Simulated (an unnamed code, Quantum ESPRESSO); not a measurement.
# honeycomb InP, 1 layer in a field-effect set-up, part 7 of 8

How rigid are the bands of honeycomb InP, 1 layer under field-effect doping?

Quantum ESPRESSO 7.5; plane-wave DFT, LDA, GBRV ultrasoft pseudopotentials; geometry by the unnamed code with PAW datasets.

So far. Step 19 (Band structure: charge -0.1877 e against a gate): Along this path the valence top lies at K and the conduction bottom at Γ. The valence levels at K and Γ lie only 0.03 eV apart, so strain, functional or spin-orbit coupling can change their order.

## 21. Projections on atomic orbitals

Level of this step: projected DOS under the gate (Quantum ESPRESSO).

projwfc.x splits the states by atom and orbital; the spilling says how much the atomic basis misses.

pdos.in

```
&projwfc
  prefix = 'g3'
  outdir = './out'
  filpdos = 'pdos'
  Emin = -3.881
  Emax = 2.119
  DeltaE = 0.04
  ngauss = 0
  degauss = 0.005
/
```

The run is started by

```bash
$ OMP_NUM_THREADS=1 mpirun -n 4 projwfc.x -in pdos.in > pdos.out
```

The log of the run:

```text
[banner, memory and clock lines left out]
Program PROJWFC v.7.5 starts

          URL

     ./out/g3.save/

     IMPORTANT: XC functional enforced from input :
     Exchange-correlation= PZ
                           (   1   1   0   0   0   0   0)
     Any further DFT definition will be discarded
     Please, verify this is what you really want

     Adding charged plate to compensate the charge of the system - add_gatefield
     see PRB 89, 245406 (2014), works only for 2D systems perpendicular to z
                                i.e. 3rd lattice vector is (0,0,c)

        prefactor of the potential in [Ha a.u.]:    -0.021410
               position of the gate within cell:     0.25778
         ion-gate + gate-gate contribution to the total energy:    -6.037325
                         gate-gate contribution:     0.028478

        Adding potential to prevent charge spilling into region of the gate
        Potential is linearly increased and decreased within the first/last eopreg of block_size
        block_size =  0.17778 in units of unit cell length
        block_height =  2.00000 in Ry

     negative rho (up, down):  3.265E-04 0.000E+00

     Adding external electric field

     Computed dipole along edir(3) :
        Dipole               -1.2383 Ry au,         -3.1476 Debye
        Dipole field         -0.0066 Ry au,

        Potential amp.        0.5594 Ry
        Total length         42.0936 bohr

     Gaussian broadening (read from input): ngauss,degauss=   0    0.005000

     Calling projwave ....
     one sub-group per band group will be used

     linear algebra parallelized on   4 procs

  Problem Sizes
  natomwfc =           13
  nx       =            7
  nbnd     =           15
  nkstot   =           19
  npwx     =         2521
  nkb      =           36

     Atomic states used for projection
     (read from pseudopotential files):

     state #   1: atom   1 (P  ), wfc  1 (l=0 m= 1)
     state #   2: atom   1 (P  ), wfc  2 (l=1 m= 1)
     state #   3: atom   1 (P  ), wfc  2 (l=1 m= 2)
     state #   4: atom   1 (P  ), wfc  2 (l=1 m= 3)
     state #   5: atom   2 (In ), wfc  1 (l=2 m= 1)
     state #   6: atom   2 (In ), wfc  1 (l=2 m= 2)
     state #   7: atom   2 (In ), wfc  1 (l=2 m= 3)
     state #   8: atom   2 (In ), wfc  1 (l=2 m= 4)
     state #   9: atom   2 (In ), wfc  1 (l=2 m= 5)
     state #  10: atom   2 (In ), wfc  2 (l=0 m= 1)
     state #  11: atom   2 (In ), wfc  3 (l=1 m= 1)
     state #  12: atom   2 (In ), wfc  3 (l=1 m= 2)
     state #  13: atom   2 (In ), wfc  3 (l=1 m= 3)

[... projections of each state ...]
Lowdin Charges:

     Atom #   1: total charge =   5.4393, s =  1.5853,
     Atom #   1: total charge =   5.4393, p =  3.8540, pz=  1.4987, px=  1.1777, py=  1.1777,
     Atom #   1: total charge =   5.4393, d =  0.0000, dz2=  0.0000, dxz=  0.0000, dyz=  0.0000, dx2-y2=  0.0000, dxy=  0.0000,
     Atom #   2: total charge =  12.6935, s =  1.1583,
     Atom #   2: total charge =  12.6935, p =  1.5601, pz=  0.4001, px=  0.5800, py=  0.5800,
     Atom #   2: total charge =  12.6935, d =  9.9751, dz2=  1.9946, dxz=  1.9976, dyz=  1.9976, dx2-y2=  1.9927, dxy=  1.9927,
     Spilling Parameter:   0.0030
```

Hardware: 4 MPI ranks of Arm Neoverse V2, shared host.

Numbers from this step:

| Quantity | Value |
| --- | --- |
| spilling of the projection | 0.003 |

The density of states has structure finer than the step of the table below, so its rows give means over 0.1 eV, whole bins alone (the curve runs from -3.00 to 3.04 eV). Peaks (eV: height): -2.76: 2.73, -2.32: 4.14, 0.12: 4.41, 0.36: 3.24, 0.64: 3.38, 1.84: 3.88, 2.64: 3.2.

Gaussian width 0.005 Ry. Density of states against energy, zero at the Fermi level; means over each step:

```csv
energy (eV),density of states (states/eV a cell)
-2.9,1.48
-2.8,2.20
-2.7,2.57
-2.6,2.07
-2.5,1.25
-2.4,2.57
-2.3,3.10
-2.2,1.32
-2.1,1.91
-2.0,0.879
-1.9,0.122
-1.8,0.00243
-1.7,0
-1.6,0
-1.5,0
-1.4,0
-1.3,4.4e-5
-1.2,0.0105
-1.1,0.0817
-1.0,0.0453
-0.9,0.00140
-0.8,0
-0.7,1.3e-5
-0.6,0.0142
-0.5,0.316
-0.4,0.458
-0.3,0.0454
-0.2,0.00824
-0.1,0.171
0.0,0.860
0.1,3.48
0.2,2.83
0.3,2.58
0.4,2.63
0.5,1.22
0.6,2.70
0.7,1.97
0.8,1.03
0.9,0.824
1.0,0.952
1.1,1.21
1.2,1.61
1.3,0.352
1.4,0.297
1.5,1.43
1.6,0.894
1.7,1.04
1.8,2.99
1.9,3.2
2.0,1.75
2.1,0.200
2.2,0.00149
2.3,0
2.4,0.00359
2.5,0.366
2.6,2.44
2.7,2.01
2.8,2.10
2.9,1.69
```

Projected DOS an atom over height of the atomic layer and energy from the Fermi level. Columns are the atomic layers from the bottom up.

Ten even steps from '_' (0.00 states/eV) to '@' (1.94 states/eV), each cell a mean:
```
..--
::==
____
__::
--##
__--
__--
..--
--++
--**
--@@
____
____
____
____
____
____
____
++__
@@::
##::
**::
```
Columns: height of the atomic layer (Å) from 11.0 to 11.5; rows upwards: energy from the Fermi level (eV) from -3.00 to 3.04.

The atomic orbitals miss 0.3 % of the occupied states; for empty states the projections can miss much more.

On so few k points the sharp peaks and dips of the DOS are largely sampling.

## 22. SCF with pw.x, with degauss = 0.05

How much does a setting matter? One run is repeated with a change.

g1.w0.in

```
&control
  prefix = 'g1.w0'
  outdir = './out'
  pseudo_dir = './pseudo'
  calculation = 'scf'
  tprnfor = .true.
  tefield = .true.
  dipfield = .true.
  gate = .true.
/
&system
  ibrav = 0
  nat = 2
  ntyp = 2
  ecutwfc = 40
  ecutrho = 200
  occupations = 'smearing'
  smearing = 'fd'
  degauss = 0.05
  edir = 3
  emaxpos = 0.245778
  eopreg = 0.01
  eamp = 0.0
  zgate = 0.257778
  block = .true.
  block_1 = 0.168889
  block_2 = 0.346667
  block_height = 2.0
  tot_charge = -0.0313
  nbnd = 15
/
&electrons
  conv_thr = 1e-07
  mixing_beta = 0.4
  electron_maxstep = 120
  mixing_mode = 'local-TF'
/
ATOMIC_SPECIES
  P   30.9738  p_lda_v1.5.uspp.F.UPF
  In  114.8180  in_lda_v1.4.uspp.F.UPF
CELL_PARAMETERS angstrom
  4.22035101947101 0.00000000000000 -0.00000000000000
  -2.11017550973551 3.65493119574945 -0.00000000000000
  -0.00000000000000 -0.00000000000000 22.50000000000000
ATOMIC_POSITIONS crystal
  P   0.666666666667 0.333333333333 0.488950774493
  In  0.333333333333 0.666666666667 0.511049225507
K_POINTS automatic
  12 12 1 0 0 0
```

The run is started by

```bash
$ OMP_NUM_THREADS=1 mpirun -n 4 pw.x -nk 4 -in g1.w0.in > g1.w0.out
```

The log of the run:

```text
[banner, memory and clock lines left out]
Program PWSCF v.7.5 starts
[citation notice left out]

[...]
Message from routine setup:
[...]
bravais-lattice index     =            0
     lattice parameter (alat)  =       7.9753  a.u.
     unit-cell volume          =    2342.1079 (a.u.)^3
     number of atoms/cell      =            2
     number of atomic types    =            2
     number of electrons       =        18.03
     number of Kohn-Sham states=           15
     kinetic-energy cutoff     =      40.0000  Ry
     charge density cutoff     =     200.0000  Ry
     scf convergence threshold =      1.0E-07
     mixing beta               =       0.4000
     number of iterations used =            8  local-TF  mixing
     Exchange-correlation=  SLA  PZ   NOGX NOGC
                           (   1   1   0   0   0   0   0)

[...]
PseudoPot. # 1 for P  read from file:
     ./pseudo/p_lda_v1.5.uspp.F.UPF
     Pseudo is Ultrasoft + core correction, Zval =  5.0
     Generated by new atomic code, or converted to UPF format
     Using radial grid of  903 points,  6 beta functions with:
                l(1) =   0
                l(2) =   0
                l(3) =   1
                l(4) =   1
                l(5) =   2
                l(6) =   2
     Q(r) pseudized with  8 coefficients,  rinner =    1.300   1.300   1.300
                                                       1.300   1.300

     PseudoPot. # 2 for In read from file:
     ./pseudo/in_lda_v1.4.uspp.F.UPF
     Pseudo is Ultrasoft + core correction, Zval = 13.0
     Generated by new atomic code, or converted to UPF format
     Using radial grid of  889 points,  6 beta functions with:
                l(1) =   0
                l(2) =   0
                l(3) =   1
                l(4) =   1
                l(5) =   2
                l(6) =   2
     Q(r) pseudized with  6 coefficients,  rinner =    1.400   1.400   1.400
                                                       1.400   1.400

     atomic species   valence    mass     pseudopotential
     P                 5.00    30.97380     P ( 1.00)
     In               13.00   114.81800     In( 1.00)

      6 Sym. Ops. (no inversion) found

                                    s                        frac. trans.

      isym =  1     identity

 cryst.   s( 1) = (     1          0          0      )
                  (     0          1          0      )
                  (     0          0          1      )

 cart.    s( 1) = (  1.0000000  0.0000000  0.0000000 )
                  (  0.0000000  1.0000000  0.0000000 )
                  (  0.0000000  0.0000000  1.0000000 )

      isym =  2     120 deg rotation - cryst. axis [0,0,1]

 cryst.   s( 2) = (     0          1          0      )
                  (    -1         -1          0      )
                  (     0          0          1      )

 cart.    s( 2) = ( -0.5000000 -0.8660254  0.0000000 )
                  (  0.8660254 -0.5000000  0.0000000 )
                  (  0.0000000  0.0000000  1.0000000 )

      isym =  3     120 deg rotation - cryst. axis [0,0,-1]

 cryst.   s( 3) = (    -1         -1          0      )
                  (     1          0          0      )
                  (     0          0          1      )

 cart.    s( 3) = ( -0.5000000  0.8660254  0.0000000 )
                  ( -0.8660254 -0.5000000  0.0000000 )
                  (  0.0000000  0.0000000  1.0000000 )

      isym =  4     inv. 180 deg rotation - cart. axis [1,0,0]

 cryst.   s( 4) = (    -1          0          0      )
                  (     1          1          0      )
                  (     0          0          1      )

 cart.    s( 4) = ( -1.0000000 -0.0000000  0.0000000 )
                  (  0.0000000  1.0000000  0.0000000 )
                  (  0.0000000  0.0000000  1.0000000 )

      isym =  5     inv. 180 deg rotation - cryst. axis [0,1,0]

 cryst.   s( 5) = (     1          1          0      )
                  (     0         -1          0      )
                  (     0          0          1      )

 cart.    s( 5) = (  0.5000000  0.8660254  0.0000000 )
                  (  0.8660254 -0.5000000  0.0000000 )
                  (  0.0000000  0.0000000  1.0000000 )

      isym =  6     inv. 180 deg rotation - cryst. axis [1,1,0]

 cryst.   s( 6) = (     0         -1          0      )
                  (    -1          0          0      )
                  (     0          0          1      )

 cart.    s( 6) = (  0.5000000 -0.8660254  0.0000000 )
                  ( -0.8660254 -0.5000000  0.0000000 )
                  (  0.0000000  0.0000000  1.0000000 )

[...]
number of k points=    19  Fermi-Dirac smearing, width (Ry)=  0.0500
[...]
Dense  grid:   111677 G-vectors     FFT dimensions: (  36,  36, 192)

     Smooth grid:    79881 G-vectors     FFT dimensions: (  36,  36, 180)

     Adding charged plate to compensate the charge of the system - add_gatefield
     see PRB 89, 245406 (2014), works only for 2D systems perpendicular to z
                                i.e. 3rd lattice vector is (0,0,c)

        prefactor of the potential in [Ha a.u.]:    -0.003570
               position of the gate within cell:     0.25778
         ion-gate + gate-gate contribution to the total energy:    -1.014671
                         gate-gate contribution:     0.000792

[...]
------------------
[...]
negative rho (up, down):  5.791E-02 0.000E+00

[...]
Dipole                0.1895 Ry au,          0.4816 Debye
[...]
total energy              =    -149.57028059 Ry
     estimated scf accuracy    <       0.08203780 Ry

     iteration #  5     ecut=    40.00 Ry     beta= 0.40
[...]
[...]
------------------
[...]
negative rho (up, down):  5.199E-02 0.000E+00

[...]
Dipole                0.1541 Ry au,          0.3916 Debye
[...]
total energy              =    -149.56879120 Ry
     estimated scf accuracy    <       0.03246820 Ry

     iteration #  6     ecut=    40.00 Ry     beta= 0.40
[...]
[...]
------------------
[...]
negative rho (up, down):  3.759E-02 0.000E+00

[...]
Dipole                0.0855 Ry au,          0.2174 Debye
[...]
total energy              =    -149.56946363 Ry
     estimated scf accuracy    <       0.00867111 Ry

[...]
iteration # 15     ecut=    40.00 Ry     beta= 0.40
[...]
[...]
------------------
[...]
negative rho (up, down):  5.666E-04 0.000E+00

[...]
Dipole               -0.1708 Ry au,         -0.4341 Debye
[...]
total energy              =    -149.56767122 Ry
     estimated scf accuracy    <       0.00000126 Ry

     iteration # 16     ecut=    40.00 Ry     beta= 0.40
[...]
[...]
------------------
[...]
negative rho (up, down):  3.228E-04 0.000E+00

[...]
Dipole               -0.1719 Ry au,         -0.4370 Debye
[...]
total energy              =    -149.56767014 Ry
     estimated scf accuracy    <       0.00000038 Ry

     iteration # 17     ecut=    40.00 Ry     beta= 0.40
[...]
[...]
------------------
[...]
negative rho (up, down):  2.245E-04 0.000E+00

[...]
Dipole               -0.1694 Ry au,         -0.4306 Debye
[...]
total energy              =    -149.56767013 Ry
     estimated scf accuracy    <       0.00000022 Ry

     iteration # 18     ecut=    40.00 Ry     beta= 0.40
[...]
[...]
------------------
[...]
negative rho (up, down):  1.417E-04 0.000E+00

[...]
Dipole               -0.1688 Ry au,         -0.4291 Debye
[...]
End of self-consistent calculation

          k = 0.0000 0.0000 0.0000 (  9877 PWs)   bands (ev):

   -17.4603 -17.3778 -17.3778 -17.2445 -17.2445 -13.6829  -5.5943  -3.8097
    -3.8097  -2.7043   0.0935   1.2939   1.2939   1.5008   2.0720

     occupation numbers
     1.0000   1.0000   1.0000   1.0000   1.0000   1.0000   0.9863   0.8390
     0.8390   0.5065   0.0165   0.0029   0.0029   0.0021   0.0009

          k = 0.0000 0.0962 0.0000 (  9914 PWs)   bands (ev):

   -17.4621 -17.3751 -17.3733 -17.2462 -17.2442 -13.6243  -5.6145  -4.4437
    -3.9283  -2.0992   0.1452   1.1663   1.5227   1.5726   2.1257

     occupation numbers
     1.0000   1.0000   1.0000   1.0000   1.0000   1.0000   0.9867   0.9298
     0.8612   0.2966   0.0153   0.0035   0.0021   0.0019   0.0008

[...]
the Fermi energy is    -2.6866 ev

!    total energy              =    -149.56767034 Ry
     estimated scf accuracy    <       0.00000005 Ry
     smearing contrib. (-TS)   =      -0.09434970 Ry
     internal energy E=F+TS    =    -149.47332064 Ry

     The total energy is F=E-TS. E is the sum of the following terms:
     one-electron contribution =    -486.35798614 Ry
     hartree contribution      =     248.87725027 Ry
     xc contribution           =     -42.98915871 Ry
     ewald contribution        =     132.01109193 Ry
     electric field correction =       0.00015290 Ry
     gate field correction     =      -1.01467089 Ry

     convergence has been achieved in  18 iterations

     negative rho (up, down):  1.417E-04 0.000E+00

     Forces acting on atoms (cartesian axes, Ry/au):

     atom    1 type  1   force =     0.00000000    0.00000000   -0.00098854
     atom    2 type  2   force =     0.00000000    0.00000000    0.00098854
     The non-local contrib.  to forces
     atom    1 type  1   force =     0.00000000   -0.00000000    0.13305055
     atom    2 type  2   force =     0.00000000    0.00000000    0.01995405
     The ionic contribution  to forces
     atom    1 type  1   force =    -0.00000000    0.00000000   -4.68361004
     atom    2 type  2   force =     0.00000000   -0.00000000    4.68361004
     The local contribution  to forces
     atom    1 type  1   force =    -0.00000000    0.00000000    4.52891753
     atom    2 type  2   force =     0.00000000   -0.00000000   -4.76168698
     The core correction contribution to forces
     atom    1 type  1   force =     0.00000000   -0.00000000   -0.00703213
     atom    2 type  2   force =     0.00000000   -0.00000000   -0.00961332
     The Hubbard contrib.    to forces
     atom    1 type  1   force =     0.00000000    0.00000000    0.00000000
     atom    2 type  2   force =     0.00000000    0.00000000    0.00000000
     The SCF correction term to forces
     atom    1 type  1   force =     0.00000000    0.00000000   -0.00006053
     atom    2 type  2   force =    -0.00000000    0.00000002   -0.00012344

     Gate contribution to forces:
     atom    1 type  1   force =     0.00000000    0.00000000    0.01919561
     atom    2 type  2   force =     0.00000000    0.00000000    0.04580594

     Total force =     0.001398     Total SCF correction =     0.000137

[...]
```

Hardware: 4 MPI ranks.

The changed values were drawn from a wide range, not chosen for quality; the comparison shows what they did here together.

The Fermi energy comes to -2.687 eV against -1.917 eV, on pw.x's own zeros, which move with the slab's dipole; no bands were compared.

(Continued in part 8 of 8.)

[Logs are printed without paths, hosts, clocks, repeated set-up lines and the standing remarks that a program may print on its own settings, such as how far it seeks lower states.]

[Hosts, paths, dates, database ids (printed as entryN), source tags and the programs' standing remarks are cut or masked in the printed files.]

[Maps of the electrostatic potential energy from the unnamed code leave out the sawtooth potential of an applied field or a dipole correction, so their vacuum need not be flat; planar profiles and work functions include it.]
